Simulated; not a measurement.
## Random alloy of the tetragonal HfO2 with Si on Hf sites line, x = 0.1875 (96 atoms) under strain

How stiff is random alloy of the tetragonal HfO2 with Si on Hf sites line, x = 0.1875 (96 atoms), and how do its levels respond to strain?

Program: an electronic-structure code. Level of theory: Kohn-Sham DFT, RPBE, PAW (set soft_2), plane waves. Results are calculated unless marked as measured.

**1. Starting point**

The cell holds 96 atoms: 26 Hf, 64 O and 6 Si. Its edges and angles: a = 10.020 Å, b = 10.020 Å, c = 10.322 Å, α = 90.0°, β = 90.0°, γ = 90.0°. It derives from HfO2 (tetragonal HfO2 with Si on Hf sites) and SiO2, repeated 2×2×2. Tetragonal HfO2 with Si on Hf sites: 96 atoms, 6 of 32 Hf sites given to Si at random, cell and internal coordinates interpolated linearly between the end members (Vegard's rule); not relaxed, displaced by a Gaussian of 0.02 Å. Lattice constants are starting values near those of PBE.

Limits known from the start: The Brillouin zone is sampled at Γ only. The levels lack spin–orbit coupling, which is large for the heavy elements here.

**2. Single point at the start**

A single point comes first, to see the forces before anything moves.

File input.yaml:

```yaml
crystal:
  lattice:
    - [10.02043, 0.0, 0.0]
    - [0.0, 10.02043, 0.0]
    - [0.0, 0.0, 10.32235]
  atoms:
    - { symbol: Hf, position: [0.25324, 0.37378, 0.12398] }
    - { symbol: Hf, position: [0.24786, 0.12673, 0.37054] }
    - { symbol: O, position: [0.12848, 0.99848, 0.02562] }
    - { symbol: O, position: [0.1245, 0.00292, 0.27101] }
    - { symbol: O, position: [0.37436, 0.99923, 0.4772] }
    - { symbol: O, position: [0.3728, 0.99966, 0.2233] }
    - { symbol: Si, position: [8.0e-05, 0.12616, 0.12287] }
    - { symbol: Hf, position: [0.00228, 0.3768, 0.37597] }
    - { symbol: O, position: [0.3768, 0.24864, 0.02476] }
    - { symbol: O, position: [0.37313, 0.24947, 0.27603] }
    - { symbol: O, position: [0.12362, 0.24921, 0.47367] }
    - { symbol: O, position: [0.12331, 0.24866, 0.22498] }
    - { symbol: Hf, position: [0.24777, 0.37547, 0.62822] }
    - { symbol: Si, position: [0.25148, 0.12462, 0.87328] }
    - { symbol: O, position: [0.12351, 0.00338, 0.5251] }
    - { symbol: O, position: [0.12373, 0.00038, 0.77907] }
    - { symbol: O, position: [0.37524, 0.00123, 0.97558] }
    - { symbol: O, position: [0.3743, 0.99772, 0.72432] }
    - { symbol: Hf, position: [0.99958, 0.12617, 0.62663] }
    - { symbol: Hf, position: [0.00186, 0.37557, 0.87671] }
    - { symbol: O, position: [0.37349, 0.2525, 0.52599] }
    - { symbol: O, position: [0.37441, 0.25098, 0.77485] }
    - { symbol: O, position: [0.12726, 0.25303, 0.97923] }
    - { symbol: O, position: [0.12221, 0.24712, 0.72402] }
    - { symbol: Hf, position: [0.25032, 0.87675, 0.12561] }
    - { symbol: Hf, position: [0.24596, 0.62439, 0.3766] }
    - { symbol: O, position: [0.12546, 0.50152, 0.02457] }
    - { symbol: O, position: [0.1246, 0.50037, 0.27579] }
    - { symbol: O, position: [0.3754, 0.50024, 0.4737] }
    - { symbol: O, position: [0.37575, 0.50024, 0.22719] }
    - { symbol: Si, position: [0.00239, 0.62537, 0.12427] }
    - { symbol: Hf, position: [0.99873, 0.87585, 0.37515] }
    - { symbol: O, position: [0.37431, 0.75009, 0.0238] }
    - { symbol: O, position: [0.37639, 0.74911, 0.27737] }
    - { symbol: O, position: [0.12581, 0.75118, 0.47288] }
    - { symbol: O, position: [0.12534, 0.75148, 0.22315] }
    - { symbol: Hf, position: [0.24947, 0.87507, 0.62234] }
    - { symbol: Hf, position: [0.25063, 0.62669, 0.87333] }
    - { symbol: O, position: [0.1257, 0.49738, 0.52493] }
    - { symbol: O, position: [0.12178, 0.50224, 0.77579] }
    - { symbol: O, position: [0.37495, 0.49845, 0.97747] }
    - { symbol: O, position: [0.37893, 0.49629, 0.7274] }
    - { symbol: Hf, position: [0.00325, 0.62567, 0.62268] }
    - { symbol: Si, position: [0.00172, 0.87464, 0.87383] }
    - { symbol: O, position: [0.37254, 0.7511, 0.52654] }
    - { symbol: O, position: [0.37376, 0.75104, 0.77278] }
    - { symbol: O, position: [0.1266, 0.75009, 0.97464] }
    - { symbol: O, position: [0.1248, 0.75173, 0.72645] }
    - { symbol: Hf, position: [0.75106, 0.37527, 0.12515] }
    - { symbol: Hf, position: [0.75123, 0.12546, 0.37632] }
    - { symbol: O, position: [0.62438, 0.99514, 0.02701] }
    - { symbol: O, position: [0.62937, 0.00088, 0.27481] }
    - { symbol: O, position: [0.87473, 0.99976, 0.47503] }
    - { symbol: O, position: [0.87276, 0.99897, 0.22307] }
    - { symbol: Hf, position: [0.5005, 0.12441, 0.12596] }
    - { symbol: Si, position: [0.49965, 0.37697, 0.37541] }
    - { symbol: O, position: [0.87937, 0.24622, 0.02375] }
    - { symbol: O, position: [0.8768, 0.25505, 0.27452] }
    - { symbol: O, position: [0.62509, 0.24955, 0.47758] }
    - { symbol: O, position: [0.62443, 0.25136, 0.22438] }
    - { symbol: Si, position: [0.74746, 0.37563, 0.62597] }
    - { symbol: Hf, position: [0.75258, 0.12478, 0.8738] }
    - { symbol: O, position: [0.62612, 0.00048, 0.52554] }
    - { symbol: O, position: [0.62485, 0.00232, 0.77572] }
    - { symbol: O, position: [0.8788, 0.00222, 0.97628] }
    - { symbol: O, position: [0.87175, 0.0012, 0.72581] }
    - { symbol: Hf, position: [0.50162, 0.12708, 0.62422] }
    - { symbol: Hf, position: [0.50164, 0.37388, 0.87879] }
    - { symbol: O, position: [0.87234, 0.24649, 0.5218] }
    - { symbol: O, position: [0.87322, 0.24777, 0.77879] }
    - { symbol: O, position: [0.62435, 0.24732, 0.97716] }
    - { symbol: O, position: [0.62383, 0.24753, 0.7267] }
    - { symbol: Hf, position: [0.75124, 0.87413, 0.12773] }
    - { symbol: Hf, position: [0.75026, 0.62823, 0.37597] }
    - { symbol: O, position: [0.62811, 0.50022, 0.02264] }
    - { symbol: O, position: [0.62989, 0.49891, 0.27461] }
    - { symbol: O, position: [0.8736, 0.49959, 0.47547] }
    - { symbol: O, position: [0.8754, 0.50132, 0.22847] }
    [... 12 atom lines left out ...]
    - { symbol: Hf, position: [0.50167, 0.62808, 0.62647] }
    - { symbol: Hf, position: [0.50177, 0.87325, 0.87332] }
    - { symbol: O, position: [0.87212, 0.75246, 0.52451] }
    - { symbol: O, position: [0.87779, 0.74844, 0.77415] }
    - { symbol: O, position: [0.62519, 0.75184, 0.97512] }
    - { symbol: O, position: [0.62542, 0.75003, 0.72534] }
kpoints:
  mp_grid: { grid: [1, 1, 1] }
hamiltonian:
  xc: rpbe
scf:
  occupations: { method: fixed }
output:
  forces: true
```

On the command line:

```bash
$ dft run input.yaml --threads 4 --pin off --max-ram 8192MiB --backend cpu --events-out ev --progress --plain --runs-dir out
```

Numbers of over 12 decimals in the logs are rounded to 6 here.

What it wrote:

```text
[...]
Pseudopotentials: kind: paw
Pseudopotential: Hf, paw, valence charge 26, recommended cutoff 420 eV (normal), Hf.paw
Pseudopotential: O, paw, valence charge 6, recommended cutoff 420 eV (normal), O.paw
Pseudopotential: Si, paw, valence charge 4, recommended cutoff 420 eV (normal), Si.paw
[... 5 lines on functional and potentials left out ...]
Crystal: 96 atoms, lattice volume = 1036.457 Å³
Basis set: ecut = 420 eV, 20231 PW (Γ), exchange–correlation on 144×144×144 points (8 copies of the dense FFT grid, shifted against one another)
Bands: 651, of which v1, the nominal top of the filled ones, is band 542 counted from 1 (541 counted from 0)
Symmetry: 1 space group operations
Space group: P1 (ITA 1), of the structure as read, at distance tolerance 1.0e-4 Å
k-points: 1
[... 10 lines on functional and potentials left out ...]
Initial density: superposition of atomic densities (neutral atoms: chi_scale 0, normalization atom), corrected by the library's trained network
Initial wavefunctions: pseudopotential atomic-orbital guess
[...]
SCF iter   1: F=—  HF=-449461.250521 eV  |F-HF|=—  |Δ(HF+E_count)|=         —  Δρ=5.89e-3  dr2=3.90e-1  ethr=1.77e-3  ⟨swp⟩=5.0  Hψ=1758  notcnv=0  defer=107
preconditioner: auto → Resta (q_TF=auto, 2.749 Å⁻¹)  ε∞=5.4  [insulator: Δε(μ)=2.583 eV  Ē_g=17.628 eV  n_scr=372 (ndim 8)  ℏωp=37.1 eV  f_vac=0.049  ε∞_Penn≈5.4]
[...]
SCF iter   9: F=—  HF=-449461.209773 eV  |F-HF|=—  |Δ(HF+E_count)|=   7.05e-6  Δρ=1.39e-5  dr2=1.69e-6  ethr=3.27e-10  ⟨swp⟩=2.0  Hψ=1004  notcnv=0  defer=103
SCF iter  10: F=-449461.209773 eV  HF=-449461.209773 eV  |F-HF|=9.07e-8  |Δ(HF+E_count)|=   2.08e-7  Δρ=2.96e-6  dr2=7.39e-8  ethr=9.23e-12  ⟨swp⟩=4.0  Hψ=3026  notcnv=0
SCF 1 converged in 10 iterations: F = -449461.209773 eV  dr2 = 7.39e-8
[...]
SCF converged after 10 iterations
Free energy (F): -449461.209773 eV
Harris-Foulkes:  -449461.209773 eV  (|F-HF|=9.07e-8)
Internal energy: -449461.209773 eV  (E = F + TS)
E sigma→0 (E₀):  -449461.209773 eV
Fermi energy:    13.957939 eV
--- Per-component energies (eV) ---
[...]
Σ components = -449461.209773   (vs F -449461.209773, Δ=0.00e0)
--- Forces (eV/Å), atoms counted from 1 ---
  atom   1  Hf    -0.07524389     0.02551126     0.23919060
  atom   2  Hf    -0.11331473    -0.64610620     1.16675974
  atom   3  O     -2.42090341     2.57923417     0.52332398
  atom   4  O     -0.53513529    -0.50749998     0.25776673
[...]
atom  96  O      0.10807204     0.30730031     0.50847952
  max |Σ_I F_I| component: 8.23e-5 eV/Å
```

Elapsed: 23 s, on 4 threads of Arm Neoverse V2, shared host; peak memory 1.9 GiB.

In the SCF lines HF is the Harris–Foulkes energy and dr2 the Hartree energy of the density residual, in eV; the loop may stop once dr2 is under the threshold and the program's other checks hold. Hψ counts applications of the Hamiltonian.

The r.m.s. force at the start is 1.00 eV/Å.

**3. Cell and atoms relaxed**

Cell and atoms are freed together, to release stress as well as forces.

File input.yaml:

```yaml
crystal:
  lattice:
    - [10.02043, 0.0, 0.0]
    - [0.0, 10.02043, 0.0]
    - [0.0, 0.0, 10.32235]
  atoms:
    [... the 96 atom lines of step 2 ...]
kpoints:
  mp_grid: { grid: [1, 1, 1] }
hamiltonian:
  xc: rpbe
scf:
  occupations: { method: fixed }
output:
  forces: true
relax:
  f_tol: 0.05
  max_steps: 150
  cell: {}
```

What it wrote:

```text
[...]
Crystal: 96 atoms, lattice volume = 1036.457 Å³
Basis set: ecut = 420 eV, 20231 PW (Γ), exchange–correlation on 144×144×144 points (8 copies of the dense FFT grid, shifted against one another)
Bands: 651, of which v1, the nominal top of the filled ones, is band 542 counted from 1 (541 counted from 0)
Symmetry: 1 space group operations
[...]
k-points: 1
[...]
SCF iter   1: F=—  HF=-449461.250521 eV  |F-HF|=—  |Δ(HF+E_count)|=         —  Δρ=5.89e-3  dr2=3.90e-1  ethr=1.77e-3  ⟨swp⟩=5.0  Hψ=1758  notcnv=0  defer=107
[...]
SCF iter  10: F=-449461.209773 eV  HF=-449461.209773 eV  |F-HF|=9.06e-8  |Δ(HF+E_count)|=   2.07e-7  Δρ=2.96e-6  dr2=7.39e-8  ethr=9.23e-12  ⟨swp⟩=4.0  Hψ=3026  notcnv=0
SCF 1 converged in 10 iterations: F = -449461.209773 eV  dr2 = 7.39e-8
[...]
relax step   1: F+E_penalty+E_count = -449461.20977321 eV  Δ(F+E_penalty+E_count) = +0.000e0 eV  max|allowed force component| = 2.631e0 eV/Å  Δτ_max = 0.0000 Å  P = +7.341 GPa  Ω = 1036.457 Å³  (10 SCF iters, dr2 threshold 1.00e-7 eV, accepted)
[... from here on, the SCF cycles and remarks between the steps are left out ...]
relax step   2: F+E_penalty+E_count = -449470.49803883 eV  Δ(F+E_penalty+E_count) = -9.288e0 eV  max|allowed force component| = 2.060e0 eV/Å  Δτ_max = 0.1951 Å  P = -4.857 GPa  Ω = 1080.508 Å³  energy of the carried Pulay correction = -1.947e-1 eV  (9 SCF iters, dr2 threshold 9.60e-6 eV, accepted)
relax step   3: F+E_penalty+E_count = -449477.62782823 eV  Δ(F+E_penalty+E_count) = -7.130e0 eV  max|allowed force component| = 1.499e0 eV/Å  Δτ_max = 0.1950 Å  P = -2.104 GPa  Ω = 1071.316 Å³  energy of the carried Pulay correction = -1.547e-1 eV  (8 SCF iters, dr2 threshold 9.60e-6 eV, accepted)
relax step   4: F+E_penalty+E_count = -449482.67767967 eV  Δ(F+E_penalty+E_count) = -5.050e0 eV  max|allowed force component| = 9.639e-1 eV/Å  Δτ_max = 0.2000 Å  P = -0.620 GPa  Ω = 1074.017 Å³  energy of the carried Pulay correction = -1.665e-1 eV  (8 SCF iters, dr2 threshold 9.60e-6 eV, accepted)
relax step   5: F+E_penalty+E_count = -449485.73270880 eV  Δ(F+E_penalty+E_count) = -3.055e0 eV  max|allowed force component| = 5.360e-1 eV/Å  Δτ_max = 0.2000 Å  P = +0.150 GPa  Ω = 1079.375 Å³  energy of the carried Pulay correction = -1.897e-1 eV  (8 SCF iters, dr2 threshold 9.60e-6 eV, accepted)
relax step   6: F+E_penalty+E_count = -449486.84329348 eV  Δ(F+E_penalty+E_count) = -1.111e0 eV  max|allowed force component| = 3.657e-1 eV/Å  Δτ_max = 0.2000 Å  P = -0.302 GPa  Ω = 1088.164 Å³  energy of the carried Pulay correction = -2.277e-1 eV  (8 SCF iters, dr2 threshold 9.60e-6 eV, accepted)
relax step   7: F+E_penalty+E_count = -449487.14291747 eV  Δ(F+E_penalty+E_count) = -2.996e-1 eV  max|allowed force component| = 1.438e0 eV/Å  Δτ_max = 0.2000 Å  P = +0.272 GPa  Ω = 1089.615 Å³  energy of the carried Pulay correction = -2.339e-1 eV  (8 SCF iters, dr2 threshold 8.36e-6 eV, accepted)
relax step   8: F+E_penalty+E_count = -449487.16989030 eV  Δ(F+E_penalty+E_count) = -2.697e-2 eV  max|allowed force component| = 1.514e0 eV/Å  Δτ_max = 0.1128 Å  P = +0.527 GPa  Ω = 1090.059 Å³  energy of the carried Pulay correction = -2.358e-1 eV  (7 SCF iters, dr2 threshold 9.60e-6 eV, accepted)
relax step   9: F+E_penalty+E_count = -449487.76889159 eV  Δ(F+E_penalty+E_count) = -5.990e-1 eV  max|allowed force component| = 1.114e0 eV/Å  Δτ_max = 0.2000 Å  P = +0.016 GPa  Ω = 1095.380 Å³  energy of the carried Pulay correction = -2.586e-1 eV  (8 SCF iters, dr2 threshold 9.60e-6 eV, accepted)
relax step  10: F+E_penalty+E_count = -449488.18605904 eV  Δ(F+E_penalty+E_count) = -4.172e-1 eV  max|allowed force component| = 7.973e-1 eV/Å  Δτ_max = 0.2000 Å  P = +0.038 GPa  Ω = 1099.498 Å³  energy of the carried Pulay correction = -2.761e-1 eV  (7 SCF iters, dr2 threshold 9.60e-6 eV, accepted)
relax step  11: F+E_penalty+E_count = -449488.27814094 eV  Δ(F+E_penalty+E_count) = -9.208e-2 eV  max|allowed force component| = 6.348e-1 eV/Å  Δτ_max = 0.1950 Å  P = -0.042 GPa  Ω = 1103.184 Å³  energy of the carried Pulay correction = -2.917e-1 eV  (7 SCF iters, dr2 threshold 9.60e-6 eV, accepted)
relax step  12: F+E_penalty+E_count = -449488.39779736 eV  Δ(F+E_penalty+E_count) = -1.197e-1 eV  max|allowed force component| = 2.281e-1 eV/Å  Δτ_max = 0.2000 Å  P = -0.018 GPa  Ω = 1103.004 Å³  energy of the carried Pulay correction = -2.910e-1 eV  (8 SCF iters, dr2 threshold 9.60e-6 eV, accepted)
relax step  13: F+E_penalty+E_count = -449488.35476368 eV  Δ(F+E_penalty+E_count) = +4.303e-2 eV  max|allowed force component| = 4.829e-1 eV/Å  Δτ_max = 0.1231 Å  P = +0.136 GPa  Ω = 1102.399 Å³  energy of the carried Pulay correction = -2.884e-1 eV  (8 SCF iters, dr2 threshold 3.25e-6 eV, rejected (line search))
relax step  14: F+E_penalty+E_count = -449488.45021530 eV  Δ(F+E_penalty+E_count) = -5.242e-2 eV  max|allowed force component| = 1.242e-1 eV/Å  Δτ_max = 0.0615 Å  P = +0.001 GPa  Ω = 1103.241 Å³  energy of the carried Pulay correction = -2.920e-1 eV  (12 SCF iters, accepted)
relax step  15: F+E_penalty+E_count = -449488.46877803 eV  Δ(F+E_penalty+E_count) = -1.856e-2 eV  max|allowed force component| = 8.657e-2 eV/Å  Δτ_max = 0.0747 Å  P = +0.014 GPa  Ω = 1103.967 Å³  energy of the carried Pulay correction = -2.951e-1 eV  (8 SCF iters, dr2 threshold 9.63e-7 eV, accepted)
relax step  16: F+E_penalty+E_count = -449488.47227592 eV  Δ(F+E_penalty+E_count) = -3.498e-3 eV  max|allowed force component| = 1.327e-2 eV/Å  Δτ_max = 0.0256 Å  P = +0.006 GPa  Ω = 1103.773 Å³  energy of the carried Pulay correction = -2.942e-1 eV  (7 SCF iters, dr2 threshold 4.68e-7 eV, accepted)
relax step  17: F+E_penalty+E_count = -449488.92966237 eV  Δ(F+E_penalty+E_count) = -4.574e-1 eV  max|allowed force component| = 1.387e-2 eV/Å  Δτ_max = 0.0000 Å  P = +0.668 GPa  Ω = 1103.773 Å³  stress off target by 9.81e-1 GPa  SCF on the basis re-selected at this cell (its energy is not comparable with the rows above)  (9 SCF iters)
relax step  18: F+E_penalty+E_count = -449488.92333071 eV  Δ(F+E_penalty+E_count) = +6.332e-3 eV  max|allowed force component| = 5.483e-2 eV/Å  Δτ_max = 0.0319 Å  P = +0.175 GPa  Ω = 1108.710 Å³  energy of the carried Pulay correction = -2.115e-2 eV  (7 SCF iters, dr2 threshold 2.41e-6 eV, accepted)
relax step  19: F+E_penalty+E_count = -449488.92280003 eV  Δ(F+E_penalty+E_count) = +5.307e-4 eV  max|allowed force component| = 1.415e-2 eV/Å  Δτ_max = 0.0100 Å  P = +0.015 GPa  Ω = 1109.429 Å³  energy of the carried Pulay correction = -2.432e-2 eV  (7 SCF iters, dr2 threshold 1.88e-7 eV, accepted)
relax step  20: F+E_penalty+E_count = -449488.94798668 eV  Δ(F+E_penalty+E_count) = -2.519e-2 eV  max|allowed force component| = 1.397e-2 eV/Å  Δτ_max = 0.0000 Å  P = +0.028 GPa  Ω = 1109.429 Å³  stress off target by 7.23e-2 GPa  SCF on the basis re-selected at this cell (its energy is not comparable with the rows above)  (6 SCF iters)
relax step  21: F+E_penalty+E_count = -449488.94670580 eV  Δ(F+E_penalty+E_count) = +1.281e-3 eV  max|allowed force component| = 7.181e-3 eV/Å  Δτ_max = 0.0060 Å  P = +0.002 GPa  Ω = 1109.815 Å³  energy of the carried Pulay correction = -1.632e-3 eV  (8 SCF iters, dr2 threshold 1.31e-8 eV, accepted)
relax step  22: F+E_penalty+E_count = -449488.94928195 eV  Δ(F+E_penalty+E_count) = -2.576e-3 eV  max|allowed force component| = 7.132e-3 eV/Å  Δτ_max = 0.0000 Å  P = +0.002 GPa  Ω = 1109.815 Å³  stress off target by 1.00e-2 GPa  SCF on the basis re-selected at this cell (its energy is not comparable with the rows above)  (4 SCF iters)
[...]
SCF converged after 4 iterations
Free energy (F): -449488.949282 eV
[...]
Internal energy: -449488.949282 eV  (E = F + TS)
E sigma→0 (E₀):  -449488.949282 eV
Fermi energy:    12.497706 eV
[...]
--- Forces (eV/Å), atoms counted from 1 ---
  atom   1  Hf     0.00019493     0.00195002    -0.00128887
  atom   2  Hf     0.00177894    -0.00110361    -0.00112136
  atom   3  O     -0.00054576     0.00010263     0.00014859
  atom   4  O     -0.00063176     0.00050433     0.00029848
  atom   5  O     -0.00176056     0.00318815     0.00054805
  atom   6  O      0.00121290     0.00015673    -0.00130727
  atom   7  Si    -0.00104656    -0.00003109    -0.00086977
  atom   8  Hf    -0.00134893    -0.00003893     0.00263624
  atom   9  O     -0.00021303     0.00027397     0.00097479
  atom  10  O     -0.00039200    -0.00018250     0.00136191
  atom  11  O     -0.00048675     0.00115537     0.00085146
  atom  12  O     -0.00098455     0.00048053    -0.00045657
  atom  13  Hf     0.00318043     0.00213463     0.00058097
  atom  14  Si    -0.00095115     0.00224478     0.00121184
[...]
atom  95  O      0.00001545     0.00166969    -0.00146755
  atom  96  O     -0.00100589     0.00112281    -0.00001838
  max |Σ_I F_I| component: 1.31e-5 eV/Å
--- Stress (GPa, compression-positive) ---
       -0.000954      -0.002318      -0.001078
       -0.002318       0.001545       0.005323
       -0.001077       0.005323       0.006038
  P = ⅓ Tr σ = 0.0022 GPa (0.022 kbar)
--- Relaxed structure (19 steps of the walk, 18 accepted, 3 SCFs on fresh bases) ---
  F+E_penalty+E_count = -449488.94928195 eV   max|allowed force component| = 7.132e-3 eV/Å   (the final SCF, on the basis selected at the relaxed cell)
  cell:  # Å, volume = 1109.8148 Å³
    - [10.036478, 0.062596, -0.00298456]
    - [0.062596, 10.281658, 0.085831]
    - [-0.00307449, 0.088418, 10.756039]
  atoms:
    - { symbol: Hf, position: [0.229646, 0.366847, 0.134123] }
    - { symbol: Hf, position: [0.244839, 0.105706, 0.378419] }
    - { symbol: O, position: [0.087754, 1.019003, 0.067753] }
    - { symbol: O, position: [0.137794, -0.048652, 0.302635] }
[...]
- { symbol: O, position: [0.628730, 0.792564, 0.711782] }
```

The job ended after 7.7 min (4 threads; peak memory 2 GiB; 30 min of CPU time).

The relaxation converged after 19 steps, with a largest force component of 0.0071 eV/Å.

(Continued in part 2 of 4.)

[Logs are printed without paths, hosts, clocks, repeated set-up lines and the standing remarks that a program may print on its own settings, such as how far it seeks lower states.]

[Hosts, paths, dates, database ids (printed as entryN), source tags and the programs' standing remarks are cut or masked in the printed files.]
